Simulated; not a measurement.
## SnPt (model cell, started as wurtzite): phonons and vibrational spectra

How does SnPt (model cell, started as wurtzite) vibrate, and is this structure a minimum?

Calculated with an electronic-structure code; DFT LDA, scalar-relativistic, plane waves, PAW.

This is a report of a sequence of runs, with most program output left out.

The structure was built from a prototype and need not be the compound's stable phase.

## (1) The structure

The structure is hexagonal, space group P6_3mc (No. 186). The conventional cell has a = 4.336 Å, b = 4.336 Å, c = 7.081 Å, α = 90.00°, β = 90.00°, γ = 120.00°. Nearest to Pt lie 4 Sn at 2.66 Å. Nearest to Sn lie 4 Pt at 2.66 Å. Farther neighbours are not listed.

## (2) Rough relaxation

The start is far from rest, so a relaxation with loose tolerances brings it close first.

input.yaml reads:

```yaml
crystal:
  lattice:
    - [4.33641, 0.0, 0.0]
    - [-2.16821, 3.75544, 0.0]
    - [0.0, 0.0, 7.08136]
  atoms:
    - { symbol: Pt, position: [0.333333, 0.666667, 0.0] }
    - { symbol: Pt, position: [0.666667, 0.333333, 0.5] }
    - { symbol: Sn, position: [0.333333, 0.666667, 0.375] }
    - { symbol: Sn, position: [0.666667, 0.333333, 0.875] }
kpoints:
  mp_grid: { grid: [6, 6, 4] }
hamiltonian:
  xc: lda
scf:
  occupations: { method: gaussian, width: 0.1 }
output:
  forces: true
  stress: true
  eigenvalues: true
relax:
  adjacent_minimum: "off"
  f_tol: 0.05
  max_steps: 80
  cell: { stress_tol: 0.5 }
```

Run with:

```console
$ dft run input.yaml --threads 4 --pin off --max-ram 7168MiB --backend cpu --events-out ev --progress --plain --runs-dir out
```

It took 78 s on 4 threads of Arm Neoverse N1, shared host; peak memory 0.41 GiB; 4 min of CPU time.

Step by step:

```tsv
step	energy less that of the first step (eV)	largest force component (eV/Å)	pressure (GPa)	volume (Å³)
1	0.0000	0.0424	-8.04	115.32
2	-0.3187	0.0152	3.16	100.05
3	-0.3461	0.0148	-0.72	103.93
4	-0.3492	0.0189	-0.08	103.24
5	-0.3555	0.0324	0.44	102.62
6	-0.3683	0.0579	0.57	102.22
7	-0.3899	0.1165	0.59	101.57
8	-0.4344	0.2660	0.36	100.58
9	-0.5821	0.6111	-0.01	98.18
10	-0.8032	0.8739	0.21	95.27
11	-0.8806	0.1830	4.82	91.33
12	-0.9622	0.0021	0.08	94.07
13	-0.9648	0.0013	-0.15	94.30
14*	-0.9634	0.0014	-0.14	94.30
```

Relaxation steps marked * repeat the geometry before them on a plane-wave basis chosen anew for their cell, so energy and pressure can jump there.

Forces are held to the 12 operations that the run works with; a distortion that breaks them can't arise in this run.

```tsv
cell as run	before	after	change
a (Å)	4.336	4.553	+5.0 %
b (Å)	4.336	4.553	+5.0 %
c (Å)	7.081	5.252	-25.8 %
volume (Å³/atom)	28.83	23.58	-18.2 %
```

The atoms that moved most (Å, as changes of fractional coordinates times the final cell):

```tsv
atom	dx	dy	dz	length
Sn3	0.000	0.000	0.328	0.328
Pt1	0.000	0.000	-0.328	0.328
Pt2	0.000	0.000	-0.328	0.328
Sn4	0.000	0.000	0.328	0.328
```

The relaxed structure:

```xyz
4
Lattice="4.5532 0.0000 0.0000 -2.2766 3.9432 0.0000 0.0000 0.0000 5.2524" Properties=species:S:1:pos:R:3 pbc="T T T"
Pt    0.0000    2.6288   -0.3284
Pt    2.2766    1.3144    2.2978
Sn    0.0000    2.6288    2.2980
Sn    2.2766    1.3144    4.9242
```

This step gave:

```yaml
pressure: -0.1442 GPa
volume_per_atom: 23.58 Å³
gap_on_the_k_mesh: 0 eV
```

In this step the volume went from 28.83 to 23.58 Å³/atom.

## (3) Bringing the structure to rest

The cell and atoms are relaxed, since residual forces and stress would shift the frequencies.

input.yaml reads:

```yaml
crystal:
  lattice:
    - [4.553216915, 3.0311e-06, 0.0]
    - [-2.2766110825, 3.9432000018, 0.0]
    - [0.0, 0.0, 5.2523675796]
  atoms:
    - { symbol: Pt, position: [0.3333333333, 0.6666666667, -0.0625171271] }
    - { symbol: Pt, position: [0.6666666667, 0.3333333333, 0.4374828729] }
    - { symbol: Sn, position: [0.3333333333, 0.6666666667, 0.4375171271] }
    - { symbol: Sn, position: [0.6666666667, 0.3333333333, 0.9375171271] }
kpoints:
  mp_grid: { grid: [9, 9, 8] }
hamiltonian:
  xc: lda
scf:
  occupations: { method: gaussian, width: 0.1 }
output:
  forces: true
  stress: true
  eigenvalues: true
relax:
  adjacent_minimum: "off"
  f_tol: 0.005
  max_steps: 80
  cell: { stress_tol: 0.05 }
```

Wall time 44 s (4 threads); peak memory 0.49 GiB.

The steps of the relaxation:

```tsv
step	energy less that of the first step (eV)	largest force component (eV/Å)	pressure (GPa)	volume (Å³)
1	0.0000	0.0014	-0.05	94.30
2	-0.0001	0.0001	0.04	94.24
3	-0.0001	0.0003	-0.02	94.30
4*	-0.0001	0.0003	-0.02	94.30
```

Relaxation steps marked * repeat the geometry before them on a plane-wave basis chosen anew for their cell, so energy and pressure can jump there.

The run keeps the 12 symmetry operations that it works with, so distortions that break them were not tested.

```tsv
conventional cell, symmetrised	before	after	change
a (Å)	4.553	4.556	+0.1 %
b (Å)	4.553	4.556	+0.1 %
c (Å)	5.252	5.246	-0.1 %
volume (Å³/atom)	23.58	23.58	+0.0 %
```

The relaxed structure:

```cif
data_structure
_symmetry_space_group_name_H-M 'P 1'
_symmetry_Int_Tables_number 1
_cell_length_a 4.5560
_cell_length_b 4.5560
_cell_length_c 5.2460
_cell_angle_alpha 90.000
_cell_angle_beta 90.000
_cell_angle_gamma 120.000
_cell_volume 94.30
loop_
_atom_site_label
_atom_site_type_symbol
_atom_site_fract_x
_atom_site_fract_y
_atom_site_fract_z
_atom_site_occupancy
Pt1 Pt 0.33333 0.66667 0.93750 1
Pt2 Pt 0.66667 0.33333 0.43750 1
Sn3 Sn 0.33333 0.66667 0.43750 1
Sn4 Sn 0.66667 0.33333 0.93750 1
```

Numbers from this step:

- pressure: -0.02274 GPa

In this step the volume went from 23.58 to 23.58 Å³/atom.

## (4) Tight relaxation

Phonons need a cell at rest on their own settings, so the relaxation is repeated with tight tolerances on forces and stress on the k mesh and occupations of the first response run.

input.yaml reads:

```yaml
crystal:
  lattice:
    - [4.556029846, 3.033e-06, 0.0]
    - [-2.2780175496, 3.9456360706, 0.0]
    - [0.0, 0.0, 5.2460015341]
  atoms:
    - { symbol: Pt, position: [0.3333333333, 0.6666666667, -0.0624966187] }
    - { symbol: Pt, position: [0.6666666667, 0.3333333333, 0.4375033813] }
    - { symbol: Sn, position: [0.3333333333, 0.6666666667, 0.4374966187] }
    - { symbol: Sn, position: [0.6666666667, 0.3333333333, 0.9374966187] }
kpoints:
  mp_grid: { grid: [10, 10, 8] }
hamiltonian:
  xc: lda
scf:
  occupations: { method: methfessel_paxton, width: 0.15 }
output:
  forces: true
  stress: true
  eigenvalues: true
relax:
  adjacent_minimum: "off"
  f_tol: 0.001
  max_steps: 60
  cell: { stress_tol: 0.01 }
```

Elapsed: 40 s, on 4 threads; peak memory 0.52 GiB; 2.1 min of CPU time.

The steps of the relaxation:

```tsv
step	energy less that of the first step (eV)	largest force component (eV/Å)	pressure (GPa)	volume (Å³)
1	0.0000	0.0000	0.07	94.30
2	-0.0001	0.0000	-0.05	94.39
3	-0.0002	0.0000	0.04	94.31
4	-0.0001	0.0000	0.00	94.35
5*	-0.0002	0.0000	0.00	94.35
```

Relaxation steps marked * repeat the geometry before them on a plane-wave basis chosen anew for their cell, so energy and pressure can jump there.

The run keeps the 24 symmetry operations that it works with, so distortions that break them were not tested.

```tsv
conventional cell, symmetrised	before	after	change
a (Å)	4.556	4.553	-0.1 %
b (Å)	4.556	4.553	-0.1 %
c (Å)	5.246	5.256	+0.2 %
volume (Å³/atom)	23.58	23.59	+0.0 %
```

The relaxed structure:

```xyz
4
Lattice="4.5527 0.0000 0.0000 -2.2764 3.9428 0.0000 0.0000 0.0000 5.2561" Properties=species:S:1:pos:R:3 pbc="T T T"
Pt    0.0000    2.6285   -0.3285
Pt    2.2763    1.3143    2.2996
Sn    0.0000    2.6285    2.2996
Sn    2.2763    1.3143    4.9276
```

This step gave:

- pressure: -4.65e-4 GPa
- volume per atom: 23.59 Å³

The forces vanish by symmetry and the pressure is 0.000 GPa, within the tolerances set. The cell now holds 23.59 Å³/atom. Within 0.01 Å the structure now has space group P6_3/mmc, not the P6_3mc of the start.

## (5) Linear response at the zone centre

The zone centre comes first: it holds the modes that light can see, as far as symmetry allows. No field response is asked, since the mesh shows no gap.

input.yaml, the sections that differ from step 4:

```yaml
crystal:
  lattice:
    - [4.5527016667, 3.0308e-06, 0.0]
    - [-2.2763534581, 3.9427537838, 0.0]
    - [0.0, 0.0, 5.2561365379]
  atoms:
    - { symbol: Pt, position: [0.3333333333, 0.6666666667, -0.0625] }
    - { symbol: Pt, position: [0.6666666667, 0.3333333333, 0.4375] }
    - { symbol: Sn, position: [0.3333333333, 0.6666666667, 0.4375] }
    - { symbol: Sn, position: [0.6666666667, 0.3333333333, 0.9375] }
output:
  eigenvalues: true
phonons:
  method: dfpt
# kpoints, hamiltonian, scf: as in step 4
# relax: removed
```

Elapsed: 4.1 min, on 4 threads; peak memory 2.5 GiB; 13 min of CPU time.

Numbers from this step:

- sum-rule residual before enforcement: 6.74e-5 eV/Å²
- point group: 6/mmm
- highest optical mode at the zone centre (no LO-TO term): 201.6 cm⁻¹
- lowest optical zone-centre mode: -73.59 cm⁻¹

Patterns of degenerate modes are one choice out of their space. Modes at Γ, with each element's share of the kinetic energy (negative means imaginary):

```tsv
mode	frequency (cm⁻¹)	symmetry	Pt %	Sn %
1	-73.6	B1g	60	40
2	-32.9	E2g	64	36
3	-32.9	E2g	64	36
4	0.0	acoustic	62	38
5	0.0	acoustic	62	38
6	0.0	acoustic	62	38
7	168.9	E1u	38	62
8	168.9	E1u	38	62
9	171.4	A2u	38	62
10	180.2	E2g	36	64
11	180.2	E2g	36	64
12	201.6	B1g	40	60
```

Displacements in mode 1 (-73.6 cm⁻¹), the largest set to 1:
```
Pt1  0.00  0.00  0.95
Pt2  0.00  0.00 -0.95
Sn3  0.00  0.00  1.00
Sn4  0.00  0.00 -1.00
```

Displacements in mode 12 (201.6 cm⁻¹), the largest set to 1:
```
Pt1  0.00  0.00 -0.64
Pt2  0.00  0.00  0.64
Sn3  0.00  0.00  1.00
Sn4  0.00  0.00 -1.00
```

Before it was imposed, the acoustic sum rule was missed by 6.7e-5 eV/Å². Small misses are needed for a sound result but don't prove that mesh and cutoff are converged. The lowest optical mode is imaginary, 73.6i cm⁻¹, so the energy falls along it.

## (6) The dispersion

Stability and thermal properties need the whole zone. Linear response on a 2×2×2 q mesh gives force constants as far as a supercell of that size would.

Changes to input.yaml since step 5:

```diff
@@ -20 +20,9 @@
   method: dfpt
+  qmesh: [2, 2, 2]
+  temperatures: { t_max: 1000, t_step: 50 }
+  qpath:
+    path:
+      - [[0.0, 0.0, 0.0], [0.5, 0.0, 0.0], [0.33333333, 0.33333333, 0.0], [0.0, 0.0, 0.0], [0.0, 0.0, 0.5], [0.5, 0.0, 0.5], [0.33333333, 0.33333333, 0.5], [0.0, 0.0, 0.5]]
+      - [[0.5, 0.0, 0.5], [0.5, 0.0, 0.0]]
+      - [[0.33333333, 0.33333333, 0.5], [0.33333333, 0.33333333, 0.0]]
+    npoints: 10
```

It took 15 min on 4 threads; peak memory 2.4 GiB.

This step gave:

- sum-rule residual before enforcement: 5.38e-5 eV/Å²
- lowest frequency on the path: -73.59 cm⁻¹
- highest frequency on the path or at a solved wavevector: 201.6 cm⁻¹
- lowest mode on the q mesh (acoustic modes at Γ apart): -73.59 cm⁻¹

Frequencies (cm⁻¹) solved at each irreducible wavevector; negative means imaginary. Frequencies by wavevector, by row:

```tsv
q in reciprocal lattice units	star	mode 1	mode 2	mode 3	mode 4	mode 10	mode 11	mode 12
0 0 0	1	-73.6	-32.9	-32.9	0	180.2	180.2	201.6
0 0 -0.5	1	-15.8	-15.8	-15.8	-15.8	175.6	175.6	175.6
0 -0.5 0	3	-52.9	-38.4	-20	20.5	173.4	182.8	191.1
0 -0.5 -0.5	3	17.9	17.9	93.3	93.3	165.6	178.2	178.2
```

Interpolated from a 2×2×2 q mesh. Phonon branches along the path, in cm⁻¹:

```tsv
point	branch 1	branch 2	branch 3	branch 4	branch 9	branch 10	branch 11	branch 12
Γ	-74	-33	-33	0	171	180	180	202
halfway	-66	-36	-2	15	171	176	177	198
M	-53	-38	-20	20	155	173	183	191
halfway	-49	-26	-22	30	158	175	184	190
K	-38	-38	23	37	160	177	187	187
halfway	-63	-31	-8	20	167	177	177	196
Γ	-74	-33	-33	0	171	180	180	202
halfway	-28	-28	-4	-4	171	179	179	192
A	-16	-16	-16	-16	176	176	176	176
halfway	6	6	60	60	171	171	177	177
L	18	18	93	93	166	166	178	178
halfway	26	26	96	96	168	168	178	178
H	32	32	99	99	169	169	178	178
halfway	14	14	68	68	170	170	177	177
A	-16	-16	-16	-16	176	176	176	176
jump to L	18	18	93	93	166	166	178	178
halfway	-28	24	57	70	159	171	180	186
M	-53	-38	-20	20	155	173	183	191
jump to H	32	32	99	99	169	169	178	178
halfway	26	36	64	64	162	174	183	183
K	-38	-38	23	37	160	177	187	187
```

Tetrahedra on a 16×16×12 mesh, mean over bins of 5 cm-1. Interpolated from a 2×2×2 q mesh. Table of phonon density of states by wavenumber; read off at these points:

```tsv
wavenumber (cm⁻¹)	phonon density of states (1/cm⁻¹/cell)
-72	8.0e-4
-62	0.00566
-52	0.00976
-42	0.00948
-32	0.0390
-28	0.0317
-18	0.0253
-8	0.0186
2	0.0222
12	0.0366
22	0.077
32	0.0381
42	0.0226
52	0.0266
62	0.029
68	0.0322
78	0.0415
88	0.0570
98	0.0855
108	0.0424
118	0
128	0
138	0.0365
148	0.0626
158	0.0903
162	0.128
172	0.167
178	0.249
182	0.0913
192	0.0454
202	0.00194
```

The partial phonon density of states has structure finer than the step of the table below, so its rows give means over 10 cm⁻¹, whole bins alone (the curve runs from -83.6 to 218 cm⁻¹). Peaks (cm⁻¹: height): Pt -32.4: 0.0254, 22.5: 0.0504, 88.8: 0.0703, 102.1: 0.0755, 174.1: 0.0662; Sn 22.5: 0.0315, 176.0: 0.176.

Phonopy on the run's constants, 15x15x11 mesh, Gaussian sigma 2.2 cm-1. Interpolated from a 2×2×2 q mesh. Table of partial phonon density of states by wavenumber; means over each step; values in 1/cm⁻¹/cell:

```tsv
wavenumber (cm⁻¹)	Pt	Sn
-70	0.00162	0.00109
-60	0.00478	0.00317
-50	0.00563	0.00373
-40	0.00813	0.00511
-30	0.0232	0.0140
-20	0.0179	0.0109
-10	0.0121	0.00732
0	0.00584	0.00354
10	0.0191	0.0118
20	0.0436	0.0271
30	0.0345	0.0206
40	0.00961	0.00520
50	0.0175	0.00850
60	0.0216	0.00938
70	0.0250	0.00953
80	0.0292	0.00902
90	0.0587	0.0122
100	0.0690	0.00699
110	0.0228	9.1e-4
120	2.5e-5	4.8e-6
130	5.3e-4	0.00642
140	0.00650	0.0387
150	0.0145	0.0486
160	0.0366	0.0715
170	0.0522	0.101
180	0.0386	0.123
190	0.0163	0.0333
200	0.00482	0.00765
210	2.7e-5	4.0e-5
```

Symmetry leaves 4 wavevectors to solve. The lowest mode among them, the acoustic zeros apart, lies at Γ and is imaginary, 73.6i cm⁻¹, so the energy falls along it.

## (7) Isotope substitution

An isotope changes the mass and not the force constants, so no new electronic calculation is needed; the shifts show which modes move this element.

The same force constants with the mass of Sn changed from 118.710 to 123.905 u (phonopy, no LO-TO term). Both lists are sorted by frequency; levels can cross, so a row need not hold one and the same mode. Modes under 3 cm⁻¹ are left out. Isotope shifts, by row, the first 40 of 45 rows:

```tsv
q	rank	natural mass (cm⁻¹)	changed mass (cm⁻¹)
0 0 0	1	-73.59	-72.95
0 0 0	2	-32.93	-32.68
0 0 0	3	-32.93	-32.68
0 0 0	7	168.9	166.7
0 0 0	8	168.9	166.7
0 0 0	9	171.4	169.2
0 0 0	10	180.2	177.7
0 0 0	11	180.2	177.7
0 0 0	12	201.6	199.1
0 0 -0.5	1	-15.76	-15.63
0 0 -0.5	2	-15.76	-15.63
0 0 -0.5	3	-15.76	-15.63
0 0 -0.5	4	-15.76	-15.63
0 0 -0.5	5	108.2	108.1
0 0 -0.5	6	108.2	108.1
0 0 -0.5	7	172.4	168.8
0 0 -0.5	8	172.4	168.8
0 0 -0.5	9	175.6	173.2
0 0 -0.5	10	175.6	173.2
0 0 -0.5	11	175.6	173.2
0 0 -0.5	12	175.6	173.2
0 -0.5 0	1	-52.88	-52.42
0 -0.5 0	2	-38.35	-38.02
0 -0.5 0	3	-20.02	-19.86
0 -0.5 0	4	20.5	20.32
0 -0.5 0	5	97.45	97.11
0 -0.5 0	6	99.35	99.2
0 -0.5 0	7	145.1	142.2
0 -0.5 0	8	154.3	151.6
0 -0.5 0	9	155.3	153.3
0 -0.5 0	10	173.4	171.2
0 -0.5 0	11	182.8	180.4
0 -0.5 0	12	191.1	188.8
0 -0.5 -0.5	1	17.94	17.78
0 -0.5 -0.5	2	17.94	17.78
0 -0.5 -0.5	3	93.26	93.03
0 -0.5 -0.5	4	93.26	93.03
0 -0.5 -0.5	5	105.9	105.7
0 -0.5 -0.5	6	105.9	105.7
0 -0.5 -0.5	7	144.4	141.9
```

A mode of this element alone would shift by -2.12 %. The highest zone-centre frequency without the field goes from 201.6 to 199.1 cm⁻¹ (-1.3 %).

## (8) Summary of results

```
space group after relaxation (within 0.01 Å)            : P6_3/mmc
volume per atom                                         : 23.6 Å³
electronic character                                    : no gap on this mesh
highest optical mode at the zone centre (no LO-TO term) : 202 cm⁻¹
lowest optical zone-centre mode                         : -73.6 cm⁻¹
lowest mode on the q mesh (acoustic modes at Γ apart)   : -73.6 cm⁻¹
highest frequency on the path or at a solved wavevector : 202 cm⁻¹
imaginary modes on the 2×2×2 q mesh                     : yes
```

What this shows: Modes are clearly imaginary (beyond 10i cm⁻¹) at 3 of the 4 irreducible wavevectors, most at Γ (73.6i cm⁻¹), so this structure is not a minimum of the energy. The optical modes at Γ span -74 to 202 cm⁻¹ (negative means imaginary). The relaxed cell left the space group of the starting entry, even within 0.1 Å, so it may not be the phase that the entry, or a measurement on it, describes. With no gap, or one that is small against the smearing, the frequencies hang on the k mesh and the smearing, most of all near Kohn anomalies. Spin-orbit coupling is left out, which can matter for the heavy elements here. A phonon run warned that its eigensolver left some bands unconverged in a pass. The starting cell was built on a prototype and not taken from a measurement, so the phase need not exist. These are harmonic frequencies at zero temperature: anharmonic shifts, linewidths and thermal expansion are left out.

[Logs are printed without paths, hosts, clocks, repeated set-up lines and the standing remarks that a program may print on its own settings, such as how far it seeks lower states.]

[Hosts, paths, dates, database ids (printed as entryN), source tags and the programs' standing remarks are cut or masked in the printed files.]
